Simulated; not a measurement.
**Current against voltage: N2, between Al atomic chains**

Is the junction ohmic, and where does the voltage drop?

Main program and level: unnamed code; DFT PBE, plane waves, PAW; relaxation of a junction, electrodes held but for their tips, in the first sound run; inputs show where later runs differ.

Most raw output is cut from this account.

## 1. Starting point

The cell holds 36 atoms: 34 Al and 2 N. Cell: a = 6.000 Å, b = 6.000 Å, c = 96.090 Å, α = 90.0°, β = 90.0°, γ = 90.0°. Electrodes: Al atomic chain; the apex atoms were set 4.970 Å apart. Regions: lower lead, 17 atoms (17 Al); bridge, 2 atoms (2 N); upper lead, 17 atoms (17 Al). Vacuum lies along a, b and c.

## 2. Relaxing the junction

The bridge and the electrodes' tips relax, while 30 atoms stay at the lead's spacing, so that the ends still repeat as a lead. The cutoff is set under the files' recommended one to save time.

Contents of input.yaml:

```yaml
crystal:
  lattice:
    - [6.0, 0.0, 0.0]
    - [0.0, 6.0, 0.0]
    - [0.0, 0.0, 96.09]
  atoms:
    - { symbol: Al, position: [0.5, 0.5, 0.0] }
    - { symbol: Al, position: [0.5, 0.5, 0.025080654] }
    - { symbol: Al, position: [0.5, 0.5, 0.050161307] }
    - { symbol: Al, position: [0.5, 0.5, 0.075241961] }
    - { symbol: Al, position: [0.5, 0.5, 0.100322614] }
    - { symbol: Al, position: [0.5, 0.5, 0.125403268] }
    - { symbol: Al, position: [0.5, 0.5, 0.150483921] }
    - { symbol: Al, position: [0.5, 0.5, 0.175564575] }
    - { symbol: Al, position: [0.5, 0.5, 0.200645228] }
    - { symbol: Al, position: [0.5, 0.5, 0.225725882] }
    - { symbol: Al, position: [0.5, 0.5, 0.250806536] }
    - { symbol: Al, position: [0.5, 0.5, 0.275887189] }
    - { symbol: Al, position: [0.5, 0.5, 0.300967843] }
    - { symbol: Al, position: [0.5, 0.5, 0.326048496] }
    - { symbol: Al, position: [0.5, 0.5, 0.35112915] }
    - { symbol: Al, position: [0.5, 0.5, 0.376209803] }
    - { symbol: Al, position: [0.5, 0.5, 0.401290457] }
    - { symbol: "N", position: [0.5, 0.5, 0.421271724] }
    - { symbol: "N", position: [0.5, 0.5, 0.433031533] }
    - { symbol: Al, position: [0.5, 0.5, 0.4530128] }
    - { symbol: Al, position: [0.5, 0.5, 0.478093454] }
    - { symbol: Al, position: [0.5, 0.5, 0.503174108] }
    - { symbol: Al, position: [0.5, 0.5, 0.528254761] }
    - { symbol: Al, position: [0.5, 0.5, 0.553335415] }
    - { symbol: Al, position: [0.5, 0.5, 0.578416068] }
    - { symbol: Al, position: [0.5, 0.5, 0.603496722] }
    - { symbol: Al, position: [0.5, 0.5, 0.628577375] }
    - { symbol: Al, position: [0.5, 0.5, 0.653658029] }
    - { symbol: Al, position: [0.5, 0.5, 0.678738682] }
    - { symbol: Al, position: [0.5, 0.5, 0.703819336] }
    - { symbol: Al, position: [0.5, 0.5, 0.72889999] }
    - { symbol: Al, position: [0.5, 0.5, 0.753980643] }
    - { symbol: Al, position: [0.5, 0.5, 0.779061297] }
    - { symbol: Al, position: [0.5, 0.5, 0.80414195] }
    - { symbol: Al, position: [0.5, 0.5, 0.829222604] }
    - { symbol: Al, position: [0.5, 0.5, 0.854303257] }
kpoints:
  mp_grid: { grid: [1, 1, 1] }
scf:
  occupations: { method: fermi_dirac, width: 0.1 }
hamiltonian:
  xc: pbe
relax:
  constraints:
    - { sites: [0, 1, 2, 3, 4, 5, 6, 7, 8, 9, 10, 11, 12, 13, 14, 21, 22, 23, 24, 25, 26, 27, 28, 29, 30, 31, 32, 33, 34, 35] }
  f_tol: 0.07
  max_steps: 30
basis:
  ecutwfc: "340 eV"
```

On the command line:

```sh
> dft run input.yaml --threads 4 --pin off --max-ram 16384MiB --backend cpu --events-out ev --progress --plain --runs-dir out
```

Elapsed: 21 s, on 4 threads of Intel Xeon Platinum 8375C at 2.90GHz (Ice Lake), shared host; peak memory 1.6 GiB.

Step by step:

```csv
step,energy less that of the first step (eV),largest force component (eV/Å)
1,0.0000,8.9393
2,-0.5224,3.8262
3,-0.5398,3.0213
4,-0.8174,0.2251
5,-0.8183,0.0146
```

Forces are held to the 16 operations that the run works with; a distortion that breaks them can't arise in this run.

The atoms that moved most (Å):

```csv
atom,dx,dy,dz,length
Al17,0.000,0.000,0.137,0.137
Al20,0.000,0.000,-0.137,0.137
Al16,0.000,0.000,0.058,0.058
Al21,0.000,0.000,-0.058,0.058
N19,0.000,0.000,0.053,0.053
N18,0.000,0.000,-0.053,0.053
```

This step gave:

```yaml
energy_at_zero_smearing: -18969.8067 eV
```

The largest force component on a free atom ends at 0.015 eV/Å, under the limit of 0.07. The apex atoms end 4.70 Å apart, and their nearest bridge atoms lie at 1.73 Å (Al–N) and 1.73 Å (Al–N).

## 3. The sweep under bias

This step: DFT PBE, plane waves, PAW; current against voltage, self-consistent under bias.

Vacuum beyond both ends lets the two leads hold different Fermi levels, and the density is solved anew at each bias. Each lead has 17 atoms, since a wire screens slowly.

Contents of input.yaml:

```yaml
crystal:
  lattice:
    - [6.0, 0.0, 0.0]
    - [0.0, 6.0, 0.0]
    - [0.0, 0.0, 96.09]
  atoms:
    - { symbol: Al, position: [0.5, 0.5, 2.0e-10] }
    - { symbol: Al, position: [0.5, 0.5, 0.0250806537] }
    - { symbol: Al, position: [0.5, 0.5, 0.0501613072] }
    - { symbol: Al, position: [0.5, 0.5, 0.0752419607] }
    - { symbol: Al, position: [0.5, 0.5, 0.1003226142] }
    - { symbol: Al, position: [0.5, 0.5, 0.1254032677] }
    - { symbol: Al, position: [0.5, 0.5, 0.1504839212] }
    - { symbol: Al, position: [0.5, 0.5, 0.1755645752] }
    - { symbol: Al, position: [0.5, 0.5, 0.2006452282] }
    - { symbol: Al, position: [0.5, 0.5, 0.2257258822] }
    - { symbol: Al, position: [0.5, 0.5, 0.2508065357] }
    - { symbol: Al, position: [0.5, 0.5, 0.2758871892] }
    - { symbol: Al, position: [0.5, 0.5, 0.3009678427] }
    - { symbol: Al, position: [0.5, 0.5, 0.3260484962] }
    - { symbol: Al, position: [0.5, 0.5, 0.3511291497] }
    - { symbol: Al, position: [0.5, 0.5, 0.3768103032] }
    - { symbol: Al, position: [0.5, 0.5, 0.4027181446] }
    - { symbol: "N", position: [0.5, 0.5, 0.4207177121] }
    - { symbol: "N", position: [0.5, 0.5, 0.4335855453] }
    - { symbol: Al, position: [0.5, 0.5, 0.4515851127] }
    - { symbol: Al, position: [0.5, 0.5, 0.4774929541] }
    - { symbol: Al, position: [0.5, 0.5, 0.5031741077] }
    - { symbol: Al, position: [0.5, 0.5, 0.5282547612] }
    - { symbol: Al, position: [0.5, 0.5, 0.5533354147] }
    - { symbol: Al, position: [0.5, 0.5, 0.5784160682] }
    - { symbol: Al, position: [0.5, 0.5, 0.6034967217] }
    - { symbol: Al, position: [0.5, 0.5, 0.6285773752] }
    - { symbol: Al, position: [0.5, 0.5, 0.6536580292] }
    - { symbol: Al, position: [0.5, 0.5, 0.6787386822] }
    - { symbol: Al, position: [0.5, 0.5, 0.7038193362] }
    - { symbol: Al, position: [0.5, 0.5, 0.7288999897] }
    - { symbol: Al, position: [0.5, 0.5, 0.7539806432] }
    - { symbol: Al, position: [0.5, 0.5, 0.7790612967] }
    - { symbol: Al, position: [0.5, 0.5, 0.8041419502] }
    - { symbol: Al, position: [0.5, 0.5, 0.8292226037] }
    - { symbol: Al, position: [0.5, 0.5, 0.8543032572] }
kpoints:
  mp_grid: { grid: [1, 1, 1] }
scf:
  occupations: { method: fermi_dirac, width: 0.1 }
hamiltonian:
  xc: pbe
output:
  current_voltage:
    leads: [[10, 11], [24, 25]]
    bias: [0.3, 0.6, 1.0, 1.5]
    electrode_ends: [16, 19]
    kmesh: [1, 1]
  write_potential: true
  write_density: true
  volumetric_format: npy
basis:
  ecutwfc: "340 eV"
```

Wall time 5 min (4 threads); peak memory 3.3 GiB.

This step gave:

- conductance at zero bias: 1.597 G₀
- current at the highest bias: 46.54 μA
- largest misfit of the leads: 28.37 meV

Cell area 36.000 Å^2. Current through one cell against bias:

```csv
bias (V),current through one cell (μA)
0.000,0
0.300,34.0
0.600,59.9
1.000,57.0
1.500,46.5
```

Bias 0 V. Transmission and channels at 0 V against energy, zero at the mean Fermi level:

```csv
energy (eV),transmission,"channels, lower lead","channels, upper lead"
-0.259,0.998,2,2
-0.233,1.08,2,2
-0.207,1.17,2,2
-0.181,1.27,2,2
-0.155,1.36,2,2
-0.129,1.45,2,2
-0.103,1.52,2,2
-0.078,1.57,2,2
-0.052,1.60,2,2
-0.026,1.62,2,2
0.000,1.62,2,2
0.026,1.60,2,2
0.052,1.58,2,2
0.078,1.55,2,2
0.103,1.51,2,2
0.129,1.47,2,2
0.155,1.42,2,2
0.181,1.38,2,2
0.207,1.34,2,2
0.233,1.30,2,2
0.259,1.26,2,2
```

Bias 0.6 V. Table of transmission and channels at 0.6 V by energy, zero at the mean Fermi level:

```csv
energy (eV),transmission,"channels, lower lead","channels, upper lead"
-0.569,0,0,0
-0.517,0,0,2
-0.491,0,0,2
-0.439,0,0,2
-0.414,0,0,2
-0.362,0,0,2
-0.336,0.511,2,2
-0.284,1.15,2,2
-0.259,1.31,2,2
-0.207,1.39,2,2
-0.181,1.36,2,2
-0.129,1.26,2,2
-0.103,1.23,2,2
-0.052,1.19,2,2
-0.026,1.19,2,2
0.000,1.21,2,2
0.026,1.23,2,2
0.052,1.25,2,2
0.103,1.32,2,2
0.129,1.35,2,2
0.181,1.40,2,2
0.207,1.42,2,2
0.233,1.43,2,2
0.259,1.43,2,2
0.284,1.42,2,2
0.336,1.38,2,2
0.362,1.36,2,2
0.414,1.30,2,2
0.439,1.27,2,3
0.491,1.21,2,3
0.517,1.18,2,3
0.569,1.13,2,3
```

Bias 1.5 V. The transmission and channels at 1.5 V by energy, zero at the mean Fermi level:

```csv
energy (eV),transmission,"channels, lower lead","channels, upper lead"
-1.034,0,1,2
-0.982,0,1,2
-0.931,0,1,2
-0.879,0,0,2
-0.801,0,0,2
-0.750,0,0,2
-0.698,0,0,2
-0.646,0,0,2
-0.595,0,0,2
-0.543,0,0,2
-0.465,0,0,2
-0.414,0,0,2
-0.362,0,0,2
-0.310,0,0,2
-0.259,0,0,2
-0.207,0,0,2
-0.129,0,0,2
-0.078,0,0,3
-0.026,0,0,3
0.000,0,0,3
0.026,0,0,3
0.078,0,0,3
0.129,0,0,3
0.207,0.530,2,3
0.259,1.11,2,3
0.284,1.15,2,3
0.310,1.10,2,3
0.362,0.999,2,3
0.414,0.964,2,3
0.465,0.991,2,3
0.543,1.10,2,3
0.595,1.18,2,3
0.646,1.24,2,3
0.698,1.26,2,3
0.750,1.24,2,3
0.801,1.19,2,3
0.879,1.10,2,3
0.931,1.04,2,3
0.982,0.983,2,3
1.034,0.940,2,3
```

The Hartree potential energy less that at 0 V, planar mean (0.3 V) oscillates, so the rows of the table below give means over windows of 5 Å about each position, cut where the curve ends. Its maxima inside the range that stand out by 2 % of the span (Å: eV): 1.8: 0.158, 26.1: 0.0546, 34.8: 0.0658, 42.5: 0.0148, 52.1: -0.0179, 62.4: -0.0340. Its minima: 22.0: 0.00882, 30.3: 0.00233, 38.7: -0.0158, 47.0: -0.0752, 57.6: -0.0625, 77.2: -0.141.

Hartree potential energy less that at 0 V, planar mean against z; means over each step:

```csv
z (Å),0.3 V (eV),0.6 V (eV),1 V (eV),1.5 V (eV)
-5,0.0605,0.135,0.229,0.334
0,0.147,0.304,0.509,0.750
5,0.156,0.323,0.540,0.795
10,0.140,0.300,0.520,0.780
15,0.0771,0.187,0.420,0.700
20,0.0272,0.0757,0.323,0.622
25,0.0389,0.0697,0.310,0.618
30,0.0168,0.0489,0.280,0.598
35,0.0465,0.0951,0.265,0.599
40,-4.8e-5,-0.00398,-0.127,-0.222
45,-0.0354,-0.0801,-0.240,-0.494
50,-0.0411,-0.128,-0.369,-0.654
55,-0.0429,-0.108,-0.325,-0.609
60,-0.0477,-0.137,-0.360,-0.639
65,-0.0504,-0.129,-0.343,-0.620
70,-0.106,-0.214,-0.401,-0.660
75,-0.137,-0.266,-0.447,-0.692
80,-0.140,-0.271,-0.452,-0.695
85,-0.0970,-0.180,-0.296,-0.454
```

The electron density less that at 0 V, planar mean (0.3 V) oscillates, so the rows of the table below give means over windows of 2.41 Å about each position, cut where the curve ends. Its first 14 maxima inside the range that stand out by 2 % of the span (Å: e/Å³): -1.1: 5.5e-5, 1.1: 3.2e-5, 4.3: 8.2e-6, 6.9: 2.4e-5, 9.5: 4.1e-5, 11.7: 6.8e-5, 14.0: 8.1e-5, 16.5: 5.5e-6, 18.8: 1.1e-4, 21.0: -6.1e-6, 24.5: 3.7e-5, 26.1: 9.8e-5, 28.4: 4.0e-5, 30.3: -8.0e-5. Its first 14 minima: -0.2: 7.4e-6, 2.7: -7.8e-6, 5.6: -9.7e-6, 8.2: -1.7e-5, 10.4: -2.7e-5, 13.0: -5.1e-5, 15.2: -8.9e-5, 17.5: -6.5e-5, 20.1: -6.8e-5, 22.3: -8.4e-5, 25.2: 3.0e-5, 27.4: 9.1e-6, 29.7: -9.0e-5, 31.0: -9.1e-5.

Table of electron density less that at 0 V, planar mean by z; means over each step:

```csv
z (Å),0.3 V (e/Å³),0.6 V (e/Å³),1 V (e/Å³),1.5 V (e/Å³)
-5.69,-4.1e-7,-3.2e-7,1.5e-7,1.1e-6
-3.28,1.0e-5,2.0e-5,3.4e-5,5.3e-5
-0.87,3.4e-5,6.9e-5,1.2e-4,1.8e-4
1.54,1.6e-5,2.8e-5,4.0e-5,5.4e-5
3.95,1.1e-6,1.2e-6,7.8e-7,-9.9e-8
6.36,6.1e-6,9.0e-6,8.4e-6,7.6e-6
8.77,1.2e-5,1.8e-5,1.7e-5,1.4e-5
11.18,1.9e-5,3.9e-5,3.5e-5,2.7e-5
13.59,1.4e-5,2.8e-5,2.4e-5,2.0e-5
16.00,-3.7e-5,-2.9e-5,-2.0e-5,-2.3e-5
18.41,2.4e-5,-1.4e-5,-2.5e-5,-2.8e-6
20.82,-4.0e-5,2.8e-6,2.9e-5,1.8e-5
23.23,-3.6e-5,-1.2e-4,-1.2e-4,-1.2e-4
25.64,5.9e-5,5.0e-5,6.0e-6,1.4e-5
28.05,1.4e-5,1.3e-4,2.0e-4,1.9e-4
30.46,-8.0e-5,-1.5e-4,-1.1e-4,-8.6e-5
32.87,1.7e-5,-4.7e-5,-1.8e-4,-2.1e-4
35.28,1.1e-4,2.9e-4,5.9e-4,7.6e-4
37.69,-9.9e-5,-2.2e-4,-2.9e-4,7.0e-5
40.10,6.7e-6,7.2e-6,-1.7e-4,-5.2e-4
42.51,6.2e-5,1.5e-4,1.3e-4,-7.6e-5
44.92,-1.4e-5,-5.4e-6,1.1e-4,2.1e-4
47.33,-7.7e-5,-1.8e-4,-2.8e-4,-3.4e-4
49.74,8.9e-6,-5.2e-6,-5.5e-5,-2.8e-5
52.15,5.0e-5,8.3e-5,1.2e-4,9.1e-5
54.56,4.4e-6,3.3e-5,5.3e-5,5.4e-5
56.97,-3.8e-5,-5.3e-5,-7.5e-5,-5.8e-5
59.38,-8.1e-6,-2.8e-5,-3.3e-5,-4.9e-5
61.79,2.8e-5,2.0e-5,3.1e-5,4.4e-5
64.20,1.4e-5,4.3e-5,2.3e-5,1.5e-5
66.61,1.3e-5,2.0e-5,2.2e-5,1.4e-5
69.02,-1.1e-5,-2.0e-5,-1.7e-5,-1.7e-5
71.43,-1.1e-5,-1.2e-5,1.0e-6,8.8e-6
73.84,-9.4e-6,-1.7e-5,-1.5e-5,-1.2e-5
76.25,-8.1e-6,-1.2e-5,-1.2e-5,-4.9e-6
78.66,1.9e-7,3.1e-7,-1.9e-6,-4.1e-6
81.07,-7.9e-7,-1.1e-5,-2.1e-5,-4.4e-5
83.48,-5.0e-5,-9.3e-5,-1.5e-4,-2.2e-4
85.89,-5.7e-6,-9.8e-6,-1.6e-5,-2.3e-5
88.30,6.1e-8,8.6e-8,-1.2e-7,-1.8e-7
```

By hand: at 1.5 V the window reaches from -0.75 to 0.75 eV, and the mean transmission a spin over it is 0.402. With sharp Fermi edges I = G0 × V × T̄ = 77.48 μS × 1.5 V × 0.402 = 46.8 μA, against 46.5 μA from the program at 300 K.

The zero-bias conductance is 1.60 G₀; current over voltage goes 1.46 at +0.3 V, 1.29 at +0.6 V, 0.735 at +1 V and 0.400 at +1.5 V in the same unit. The leads' misfit reaches 28 meV.

## 4. The sweep under bias

This step: DFT PBE, plane waves, PAW; current against voltage, self-consistent under bias; changed: output.current_voltage.n_extra_bands = 1, scf.max_iter = 50.

The input of the bias sweep is made doubtful on purpose.

Edit input.yaml of step 3 so:

```diff
@@ -46,2 +46,3 @@
   occupations: { method: fermi_dirac, width: 0.1 }
+  max_iter: 50
 hamiltonian:
@@ -54,2 +55,3 @@
     kmesh: [1, 1]
+    n_extra_bands: 1
   write_potential: true
```

It took 0.05 s on 4 threads; peak memory 0.094 GiB.

The program refused the input before any cycle.

The program's message: “Error: invalid value for `output.current_voltage.n_extra_bands`: gives 57 bands, and more than the SCF's 92 are needed: raise it to 37 or more”

The change that led to it: output.current_voltage.n_extra_bands = 1.

## 5. Summary of results

```
conductance at zero bias : 1.60 G₀
current at +0.3 V        : 34.0 μA
current at +0.6 V        : 59.9 μA
current at +1 V          : 57.0 μA
current at +1.5 V        : 46.5 μA
```

What this shows: The junction conducts 1.60 G₀ at zero bias and carries 46.5 μA at 1.50 V. At 1.50 V the current is 0.25 times what the zero-bias conductance would give; over all biases of the sweep that ratio lies between 0.25 and 0.92. The size of the current falls between two biases of one sign, a negative differential resistance; band edges of the leads or a resonance that moves with one lead can cause it. Of the 1.50 V, 1.23 V drops at the junction and the rest at the reservoirs. By +1 V a band edge of a lead has entered the bias window, and at +1.5 V 61 % of the window has no channel on one side; narrow lead bands can shape the curve there. A wire screens slowly, so the current depends on the leads' length and the box width; neither was converged here. Transport is coherent and elastic here: the atoms are frozen, so scattering by vibrations plays no part. A cutoff under the files' recommended one was taken to save time; its effect on T(E) was not tested here.

[Logs are printed without paths, hosts, clocks, repeated set-up lines and the standing remarks that a program may print on its own settings, such as how far it seeks lower states.]

[Hosts, paths, dates, database ids (printed as entryN), source tags and the programs' standing remarks are cut or masked in the printed files.]
